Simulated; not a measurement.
**In2O (built on the sites of a database entry of Al2O): phonons and vibrational spectra**

Aim: the vibrations of In2O (built on the sites of a database entry of Al2O), their spectra, and whether the structure is stable.

Method: DFT PBE+D4, scalar-relativistic, plane waves, PAW.

Report form: the programs' logs are mostly left out.

The structure was built from a prototype and need not be the compound's stable phase.

**1. The structure**

The structure is cubic, space group Fm-3m (No. 225). The conventional cell has a = 5.617 Å, b = 5.617 Å, c = 5.617 Å, α = 90.00°, β = 90.00°, γ = 90.00°. In has 4 O at 2.43 Å nearest. Nearest to O lie 8 In at 2.43 Å. Farther neighbours and most contacts between anions are not listed.

**2. Rough relaxation**

A rough relaxation comes first, because large forces or stress need no tight tolerances yet.

File input.yaml:

```yaml
crystal:
  lattice:
    - [0.0, 2.80827, 2.80827]
    - [2.80827, 0.0, 2.80827]
    - [2.80827, 2.80827, 0.0]
  atoms:
    - { symbol: In, position: [0.25, 0.25, 0.25] }
    - { symbol: In, position: [0.75, 0.75, 0.75] }
    - { symbol: O, position: [0.0, 0.0, 0.0] }
kpoints:
  mp_grid: { grid: [6, 6, 6] }
hamiltonian:
  xc: pbe
  dispersion: d4
scf:
  occupations: { method: gaussian, width: 0.1 }
output:
  forces: true
  stress: true
  eigenvalues: true
relax:
  adjacent_minimum: "off"
  f_tol: 0.05
  max_steps: 80
  cell: { stress_tol: 0.5 }
```

Run with:

```sh
$ dft run input.yaml --threads 8 --pin off --max-ram 14336MiB --backend cpu --events-out ev --progress --plain --runs-dir out
```

Elapsed: 1.9 s, on 8 threads of Intel Xeon Platinum 8488C (Sapphire Rapids), shared host; peak memory 0.42 GiB; 9.7 s of CPU time.

Relaxation path:

| step | energy less that of the first step (eV) | largest force component (eV/Å) | pressure (GPa) | volume (Å³) |
| --- | --- | --- | --- | --- |
| 1 | 0.0000 | 0.0000 | 39.78 | 44.29 |
| 2 | -1.1297 | 0.0000 | 16.72 | 51.09 |
| 3 | -1.5234 | 0.0000 | 4.40 | 57.46 |
| 4 | -1.5597 | 0.0000 | 0.53 | 60.14 |
| 5 | -1.5598 | 0.0000 | 0.04 | 60.52 |
| 6* | -1.6842 | 0.0000 | 2.66 | 60.52 |
| 7 | -1.7035 | 0.0000 | 0.72 | 62.74 |
| 8 | -1.7034 | 0.0000 | -0.10 | 63.68 |
| 9* | -1.7093 | 0.0000 | -0.07 | 63.68 |

Relaxation steps marked * repeat the geometry before them on a plane-wave basis chosen anew for their cell, so energy and pressure can jump there.

The run keeps the 48 symmetry operations that it works with, so distortions that break them were not tested.

| cell as run | before | after | change |
| --- | --- | --- | --- |
| a (Å) | 3.971 | 4.482 | +12.9 % |
| b (Å) | 3.971 | 4.482 | +12.9 % |
| c (Å) | 3.971 | 4.482 | +12.9 % |
| volume (Å³/atom) | 14.76 | 21.23 | +43.8 % |

Final coordinates:

```cif
data_structure
_symmetry_space_group_name_H-M 'P 1'
_symmetry_Int_Tables_number 1
_cell_length_a 4.4823
_cell_length_b 4.4823
_cell_length_c 4.4823
_cell_angle_alpha 60.000
_cell_angle_beta 60.000
_cell_angle_gamma 60.000
_cell_volume 63.68
loop_
_atom_site_label
_atom_site_type_symbol
_atom_site_fract_x
_atom_site_fract_y
_atom_site_fract_z
_atom_site_occupancy
In1 In 0.25000 0.25000 0.25000 1
In2 In 0.75000 0.75000 0.75000 1
O3 O 0.00000 0.00000 0.00000 1
```

This step gave:

```
pressure          : -0.07359 GPa
volume per atom   : 21.23 Å³
gap on the k-mesh : 0 eV
```

In this step the volume went from 14.76 to 21.23 Å³/atom.

**3. Relaxation**

The cell and atoms are relaxed, since residual forces and stress would shift the frequencies.

input.yaml, the sections that differ from step 2:

```yaml
crystal:
  lattice:
    - [0.0, 3.1694379066, 3.1694379066]
    - [3.1694379066, 0.0, 3.1694379066]
    - [3.1694379066, 3.1694379066, 0.0]
  atoms:
    - { symbol: In, position: [0.25, 0.25, 0.25] }
    - { symbol: In, position: [0.75, 0.75, 0.75] }
    - { symbol: O, position: [0.0, 0.0, 0.0] }
kpoints:
  mp_grid: { grid: [12, 12, 12] }
relax:
  adjacent_minimum: "off"
  f_tol: 0.005
  max_steps: 80
  cell: { stress_tol: 0.05 }
# hamiltonian, scf, output: as in step 2
```

Run time: 1.2 s. Hardware: 8 threads; peak memory 0.52 GiB.

Little changed from the start: no atom moved by 0.005 Å and no cell edge by 0.1 %.

Numbers from this step:

```yaml
pressure: -0.02697 GPa
```

In this step the volume went from 21.23 to 21.23 Å³/atom.

**4. Relaxing to small forces for the phonons**

Phonons need a cell at rest on their own settings, so the relaxation is repeated with tight tolerances on forces and stress on the k mesh and occupations of the first response run.

input.yaml, the sections that differ from step 3:

```yaml
scf:
  occupations: { method: methfessel_paxton, width: 0.2 }
relax:
  adjacent_minimum: "off"
  f_tol: 0.001
  max_steps: 60
  cell: { stress_tol: 0.01 }
# crystal, kpoints, hamiltonian, output: as in step 3
```

Wall time 2.2 s (8 threads); peak memory 0.53 GiB; 14 s of CPU time.

Little changed from the start: no atom moved by 0.005 Å and no cell edge by 0.1 %.

Numbers from this step:

```
pressure        : -7.77e-4 GPa
volume per atom : 21.22 Å³
```

The forces vanish by symmetry and the pressure is -0.001 GPa, within the tolerances set. The cell now holds 21.22 Å³/atom.

**5. Zone-centre response**

The zone centre comes first: it holds the modes that light can see, as far as symmetry allows. No field response is asked, since the mesh shows no gap.

input.yaml, the sections that differ from step 4:

```yaml
crystal:
  lattice:
    - [0.0, 3.1691648939, 3.1691648939]
    - [3.1691648939, 0.0, 3.1691648939]
    - [3.1691648939, 3.1691648939, 0.0]
  atoms:
    - { symbol: In, position: [0.25, 0.25, 0.25] }
    - { symbol: In, position: [0.75, 0.75, 0.75] }
    - { symbol: O, position: [0.0, 0.0, 0.0] }
output:
  eigenvalues: true
phonons:
  method: dfpt
# kpoints, hamiltonian, scf: as in step 4
# relax: removed
```

It took 6.8 s on 8 threads; peak memory 1.1 GiB; 45 s of CPU time.

This step gave:

| Item | Value |
| --- | --- |
| sum-rule residual before enforcement | 4.08e-5 eV/Å² |
| point group | m-3m |
| highest optical mode at the zone centre (no LO-TO term) | 103.0 cm⁻¹ |
| lowest optical zone-centre mode | -119.1 cm⁻¹ |

Patterns of degenerate modes are one choice out of their space. The modes at Γ (shares of kinetic energy by element, %) (negative means imaginary):

| mode | frequency (cm⁻¹) | symmetry | In % | O % |
| --- | --- | --- | --- | --- |
| 1 | -119.1 | T1u | 7 | 93 |
| 2 | -119.1 | T1u | 7 | 93 |
| 3 | -119.1 | T1u | 7 | 93 |
| 4 | 0.0 | acoustic | 93 | 7 |
| 5 | 0.0 | acoustic | 93 | 7 |
| 6 | 0.0 | acoustic | 93 | 7 |
| 7 | 103.0 | T2g | 100 | 0 |
| 8 | 103.0 | T2g | 100 | 0 |
| 9 | 103.0 | T2g | 100 | 0 |

Displacements in mode 3 (-119.1 cm⁻¹), the largest set to 1:
```
In1  0.00  0.00 -0.07
In2  0.00  0.00 -0.07
O3   0.00  0.02  1.00
```

Displacements in mode 8 (103.0 cm⁻¹), the largest set to 1:
```
In1  0.00 -0.02 -1.00
In2  0.00  0.02  1.00
O3   0.00  0.00  0.00
```

Before it was imposed, the acoustic sum rule was missed by 4.1e-5 eV/Å². Small misses are needed for a sound result but don't prove that mesh and cutoff are converged. The lowest optical mode is imaginary, 119.1i cm⁻¹, so the energy falls along it.

**6. The dispersion**

Stability and thermal properties need the whole zone. Linear response on a 4×4×4 q mesh gives force constants as far as a supercell of that size would.

input.yaml, as its differences from that of step 5:

```diff
@@ -20 +20,8 @@
   method: dfpt
+  qmesh: [4, 4, 4]
+  temperatures: { t_max: 1000, t_step: 50 }
+  qpath:
+    path:
+      - [[0.0, 0.0, 0.0], [0.5, 0.0, 0.5], [0.625, 0.25, 0.625]]
+      - [[0.375, 0.375, 0.75], [0.0, 0.0, 0.0], [0.5, 0.5, 0.5], [0.5, 0.25, 0.75], [0.5, 0.0, 0.5]]
+    npoints: 10
```

Elapsed: 3.2 min, on 8 threads; peak memory 5.4 GiB.

This step gave:

- sum-rule residual before enforcement: 3.99e-5 eV/Å²
- lowest frequency on the path: -291.8 cm⁻¹
- highest frequency on the path or at a solved wavevector: 125.2 cm⁻¹
- lowest mode on the q mesh (acoustic modes at Γ apart): -285.5 cm⁻¹

Frequencies (cm⁻¹) solved at each irreducible wavevector; negative means imaginary. Frequencies by wavevector, by row:

| q in reciprocal lattice units | star | mode 1 | mode 2 | mode 3 | mode 4 | mode 5 | mode 6 | mode 7 | mode 8 | mode 9 |
| --- | --- | --- | --- | --- | --- | --- | --- | --- | --- | --- |
| 0 0 0 | 1 | -119.1 | -119.1 | -119.1 | 0 | 0 | 0 | 103 | 103 | 103 |
| 0 0 0.25 | 8 | -178 | -158 | -158 | 29.2 | 29.2 | 45.6 | 95.1 | 95.1 | 99.8 |
| 0 0 -0.5 | 4 | -277.3 | -200.8 | -200.8 | 64.2 | 64.2 | 72.1 | 72.1 | 76.2 | 85 |
| 0 0.25 0.25 | 6 | -207.4 | -207.4 | -53 | -33.5 | -33.5 | 59.2 | 83.8 | 110.3 | 110.3 |
| 0 0.25 -0.5 | 24 | -280.2 | -229.7 | -214.7 | -30.4 | -12.5 | 23.9 | 103.1 | 104.7 | 111.4 |
| 0 0.25 -0.25 | 12 | -274.7 | -222 | -175.4 | -42.5 | 61.6 | 70.8 | 75.5 | 81.2 | 115.3 |
| 0 -0.5 -0.5 | 3 | -285.5 | -285.5 | -186.5 | -56.6 | -43.3 | -43.3 | 115 | 115 | 125.2 |
| 0.25 -0.5 -0.25 | 6 | -279.7 | -279.7 | -229.7 | -53.8 | -45 | 71.7 | 71.7 | 118.2 | 123 |

Interpolated from a 4×4×4 q mesh. The phonon branches at the labelled points (cm⁻¹):

| point | branch 1 | branch 2 | branch 3 | branch 4 | branch 5 | branch 6 | branch 7 | branch 8 | branch 9 |
| --- | --- | --- | --- | --- | --- | --- | --- | --- | --- |
| Γ | -119 | -119 | -119 | 0 | 0 | 0 | 103 | 103 | 103 |
| halfway | -207 | -207 | -53 | -34 | -34 | 59 | 84 | 110 | 110 |
| X | -286 | -286 | -186 | -57 | -43 | -43 | 115 | 115 | 125 |
| halfway | -288 | -272 | -209 | -56 | -38 | -35 | 112 | 113 | 124 |
| U | -287 | -253 | -239 | -54 | -18 | 19 | 105 | 107 | 121 |
| jump to K | -287 | -253 | -239 | -54 | -18 | 19 | 105 | 107 | 121 |
| halfway | -236 | -167 | -150 | -34 | 55 | 64 | 80 | 86 | 112 |
| Γ | -119 | -119 | -119 | 0 | 0 | 0 | 103 | 103 | 103 |
| halfway | -178 | -158 | -158 | 29 | 29 | 46 | 95 | 95 | 100 |
| L | -277 | -201 | -201 | 64 | 64 | 72 | 72 | 76 | 85 |
| halfway | -286 | -242 | -207 | -25 | -10 | 72 | 73 | 105 | 110 |
| W | -280 | -280 | -230 | -54 | -45 | 72 | 72 | 118 | 123 |
| halfway | -291 | -259 | -227 | -56 | -44 | 12 | 104 | 117 | 124 |
| X | -286 | -286 | -186 | -57 | -43 | -43 | 115 | 115 | 125 |

The phonon density of states has structure finer than the step of the table below, so its rows give means over 20 cm⁻¹, whole bins alone (the curve runs from -292 to 128 cm⁻¹). Peaks (cm⁻¹: height): -282.5: 0.0466, -42.5: 0.0449, 67.5: 0.0441, 112.5: 0.0958.

Tetrahedra on a 20×20×20 mesh, mean over bins of 5 cm-1. Interpolated from a 4×4×4 q mesh. The phonon density of states by wavenumber; means over each step:

wavenumber (cm⁻¹), phonon density of states (1/cm⁻¹/cell) and a bar:
```
     -280     0.0283 ############
     -260     0.0189 ########
     -240     0.0185 ########
     -220     0.0225 ##########
     -200     0.0226 ##########
     -180     0.0133 #####
     -160     0.0088 ###
     -140     0.0063 ##
     -120     0.0043 #
     -100     0.0023 #
      -80     0.0012 
      -60     0.0072 ###
      -40     0.0370 ################
      -20     0.0203 #########
        0     0.0110 ####
       20     0.0143 ######
       40     0.0246 ###########
       60     0.0326 ##############
       80     0.0408 ##################
      100     0.0672 ##############################
```

The partial phonon density of states has structure finer than the step of the table below, so its rows give means over 10 cm⁻¹, whole bins alone (the curve runs from -301 to 139 cm⁻¹). Peaks (cm⁻¹: height): In -41.1: 0.0454, 111.0: 0.0897; O -284.4: 0.0428, -267.8: 0.0220, -248.4: 0.0232, -229.1: 0.0234, -215.3: 0.0276.

Phonopy on the run's constants, 15x15x15 mesh, Gaussian sigma 3.1 cm-1. Interpolated from a 4×4×4 q mesh. Partial phonon density of states against wavenumber; means over each step; values in 1/cm⁻¹/cell:

| wavenumber (cm⁻¹) | In | O |
| --- | --- | --- |
| -290 | 6.1e-5 | 0.0205 |
| -280 | 8.3e-5 | 0.0321 |
| -270 | 5.4e-5 | 0.0193 |
| -260 | 5.5e-5 | 0.0162 |
| -250 | 8.2e-5 | 0.0207 |
| -240 | 7.4e-5 | 0.0169 |
| -230 | 1.0e-4 | 0.0209 |
| -220 | 1.1e-4 | 0.0219 |
| -210 | 1.1e-4 | 0.0247 |
| -200 | 7.8e-5 | 0.0223 |
| -190 | 8.2e-5 | 0.0174 |
| -180 | 5.5e-5 | 0.0131 |
| -170 | 5.2e-5 | 0.0110 |
| -160 | 6.2e-5 | 0.00797 |
| -150 | 5.0e-5 | 0.00702 |
| -140 | 7.0e-5 | 0.00705 |
| -130 | 6.1e-5 | 0.00549 |
| -120 | 7.3e-5 | 0.00281 |
| -110 | 2.2e-5 | 0.00386 |
| -100 | 1.7e-5 | 0.00280 |
| -90 | 2.8e-6 | 0.00142 |
| -80 | 0 | 5.9e-4 |
| -70 | 1.6e-5 | 0.00136 |
| -60 | 0.00425 | 5.6e-4 |
| -50 | 0.0245 | 9.4e-5 |
| -40 | 0.0420 | 1.3e-4 |
| -30 | 0.0347 | 8.1e-5 |
| -20 | 0.0210 | 1.2e-4 |
| -10 | 0.0122 | 8.4e-5 |
| 0 | 0.00308 | 3.7e-5 |
| 10 | 0.00816 | 5.5e-5 |
| 20 | 0.0168 | 5.8e-5 |
| 30 | 0.0205 | 4.1e-5 |
| 40 | 0.0261 | 2.3e-5 |
| 50 | 0.0279 | 1.5e-5 |
| 60 | 0.0317 | 2.1e-5 |
| 70 | 0.0362 | 4.0e-5 |
| 80 | 0.0416 | 6.3e-5 |
| 90 | 0.0483 | 9.9e-5 |
| 100 | 0.0655 | 1.7e-4 |
| 110 | 0.0849 | 2.9e-4 |
| 120 | 0.0460 | 1.2e-4 |
| 130 | 0.00338 | 1.3e-6 |

Symmetry leaves 8 wavevectors to solve. The lowest mode among them, the acoustic zeros apart, lies at q = (0, -0.5, -0.5) and is imaginary, 285.5i cm⁻¹, so the energy falls along it. Between them the interpolated path dips to 292i cm⁻¹.

**7. Another isotope, element In, natural mass 114.818 amu**

An isotope changes the mass and not the force constants, so no new electronic calculation is needed; the shifts show which modes move this element.

The same force constants with the mass of In changed from 114.818 to 112.904 u (phonopy, no LO-TO term). Both lists are sorted by frequency; levels can cross, so a row need not hold one and the same mode. Modes under 3 cm⁻¹ are left out. Isotope shifts, by row:

| q | rank | natural mass (cm⁻¹) | changed mass (cm⁻¹) |
| --- | --- | --- | --- |
| 0 0 0 | 1 | -119.1 | -119.2 |
| 0 0 0 | 2 | -119.1 | -119.2 |
| 0 0 0 | 3 | -119.1 | -119.2 |
| 0 0 0 | 7 | 103 | 103.9 |
| 0 0 0 | 8 | 103 | 103.9 |
| 0 0 0 | 9 | 103 | 103.9 |
| 0 0 0.25 | 1 | -178 | -178 |
| 0 0 0.25 | 2 | -158 | -158 |
| 0 0 0.25 | 3 | -158 | -158 |
| 0 0 0.25 | 4 | 29.24 | 29.48 |
| 0 0 0.25 | 5 | 29.24 | 29.48 |
| 0 0 0.25 | 6 | 45.58 | 45.96 |
| 0 0 0.25 | 7 | 95.09 | 95.89 |
| 0 0 0.25 | 8 | 95.09 | 95.89 |
| 0 0 0.25 | 9 | 99.76 | 100.6 |
| 0 0 -0.5 | 1 | -277.3 | -277.3 |
| 0 0 -0.5 | 2 | -200.8 | -200.8 |
| 0 0 -0.5 | 3 | -200.8 | -200.8 |
| 0 0 -0.5 | 4 | 64.2 | 64.74 |
| 0 0 -0.5 | 5 | 64.2 | 64.74 |
| 0 0 -0.5 | 6 | 72.07 | 72.68 |
| 0 0 -0.5 | 7 | 72.07 | 72.68 |
| 0 0 -0.5 | 8 | 76.19 | 76.84 |
| 0 0 -0.5 | 9 | 85.01 | 85.73 |
| 0 0.25 0.25 | 1 | -207.4 | -207.4 |
| 0 0.25 0.25 | 2 | -207.4 | -207.4 |
| 0 0.25 0.25 | 3 | -53.01 | -53.01 |
| 0 0.25 0.25 | 4 | -33.49 | -33.78 |
| 0 0.25 0.25 | 5 | -33.49 | -33.78 |
| 0 0.25 0.25 | 6 | 59.24 | 59.74 |
| 0 0.25 0.25 | 7 | 83.85 | 84.56 |
| 0 0.25 0.25 | 8 | 110.3 | 111.2 |
| 0 0.25 0.25 | 9 | 110.3 | 111.2 |

A mode of this element alone would shift by +0.84 %. The highest zone-centre frequency without the field goes from 103.0 to 103.9 cm⁻¹ (+0.8 %).

**8. Another isotope, element O, natural mass 15.999 amu**

The same for O, from 16.00 to 18.00 u.

A mode of this element alone would shift by -5.72 %. The highest zone-centre frequency without the field goes from 103.0 to 103.0 cm⁻¹ (+0.0 %).

**9. What came out**

| Property | Result |
| --- | --- |
| space group after relaxation (within 0.01 Å) | Fm-3m |
| volume per atom | 21.2 Å³ |
| electronic character | no gap on this mesh |
| highest optical mode at the zone centre (no LO-TO term) | 103 cm⁻¹ |
| lowest optical zone-centre mode | -119 cm⁻¹ |
| lowest mode on the q mesh (acoustic modes at Γ apart) | -286 cm⁻¹ |
| highest frequency on the path or at a solved wavevector | 125 cm⁻¹ |
| imaginary modes on the 4×4×4 q mesh | yes |

In words: Modes are clearly imaginary (beyond 10i cm⁻¹) at 8 of the 8 irreducible wavevectors, most at q = (0, -0.5, -0.5) (285.5i cm⁻¹), so this structure is not a minimum of the energy. The optical modes at Γ span -119 to 103 cm⁻¹ (negative means imaginary). The highest mode in this list at Γ, 103.0 cm⁻¹, is mostly motion of In (100 % of the kinetic energy). With no gap, or one that is small against the smearing, the frequencies hang on the k mesh and the smearing, most of all near Kohn anomalies. A phonon run warned that its eigensolver left some bands unconverged in a pass. In the phonons the program treats the change of the C6 weights of the dispersion term with coordination only in part. The starting cell was built on a prototype and not taken from a measurement, so the phase need not exist. These are harmonic frequencies at zero temperature: anharmonic shifts, linewidths and thermal expansion are left out.

[Logs are printed without paths, hosts, clocks, repeated set-up lines and the standing remarks that a program may print on its own settings, such as how far it seeks lower states.]

[Hosts, paths, dates, database ids (printed as entryN), source tags and the programs' standing remarks are cut or masked in the printed files.]
